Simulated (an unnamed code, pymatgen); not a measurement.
## From a powder pattern to the unit cell

The list is the powder pattern of one crystalline phase, taken with neutrons of λ = 1.622 Å (absorption by B left out). Its formula is LaB2.1.

Simulated with pymatgen: kinematic powder neutron diffraction, constant wavelength, bound coherent scattering lengths of natural elements, Lorentz factor 1/(sin² θ cos θ), nuclear scattering alone; isotropic B of 0.64 Å² (La) and 1.06 Å² (B). Listed are lines of intensity 0.1 or more between 0° and 80°.

```tsv
2θ (°)	d (Å)	I
24.070	3.8896	12.7
34.300	2.7503	12.8
42.341	2.2456	100.0
49.292	1.9448	56.1
55.580	1.7395	10.8
61.426	1.5879	9.1
72.278	1.3752	56.2
77.441	1.2965	8.1
```

Q: What are the crystal system, the lattice parameters and the possible space groups?

Take 1/d² = (2 sin θ/λ)² for each line. The values are whole multiples N of one number, 0.066100 Å⁻², so the metric is cubic with N = h² + k² + l².

| 2θ (°) | 1/d² (Å⁻²) | N | hkl | a = d√N (Å) |
| --- | --- | --- | --- | --- |
| 24.070 | 0.06610 | 1 | 100 | 3.8895 |
| 34.300 | 0.13220 | 2 | 110 | 3.8895 |
| 42.341 | 0.19830 | 3 | 111 | 3.8896 |
| 49.292 | 0.26439 | 4 | 200 | 3.8896 |
| 55.580 | 0.33049 | 5 | 210 | 3.8896 |
| 61.426 | 0.39660 | 6 | 211 | 3.8895 |
| 72.278 | 0.52880 | 8 | 220 | 3.8896 |
| 77.441 | 0.59490 | 9 | 221, 300 | 3.8896 |

Cell: a = 3.8896 Å; volume 58.8 Å³.

In the true structure no condition holds for general hkl: the lattice is primitive. The space group sets no further condition on zones or rows. Absences alone leave P23, Pm-3, P432, P-43m and Pm-3m; intensities must choose among them.

In the model, 1 formula unit of LaB2.1 fills the cell, 14.7 Å³ a site, density 4.56 g/cm³.

The pattern was computed from this structure, LaB₂.₁, Pm-3m (no. 221):

```csv
site,atom,x,y,z,occupancy
1a,La,0,0,0,1
3c,B,1/2,0,1/2,0.7
```

A made-up structure: cell and coordinates come from a PBE relaxation of a made-up starting structure. For this simulation it was changed by hand, without relaxation: 0.3 of the B site 2 is left empty.

What the underlying runs cost (LaB3), all on 4 threads of Arm Neoverse V1, shared host:

| program | run | level | atoms | k-mesh | cutoff | wall time |
| --- | --- | --- | --- | --- | --- | --- |
| pymatgen | neutron powder pattern | – | – | – | – | 1.4 s |
| unnamed code | cell relaxation | PBE | 4 | 7×7×7 | 420 eV | 3.3 s |

[Logs are printed without paths, hosts, clocks, repeated set-up lines and the standing remarks that a program may print on its own settings, such as how far it seeks lower states.]

[A formula made up here can match a known compound.]
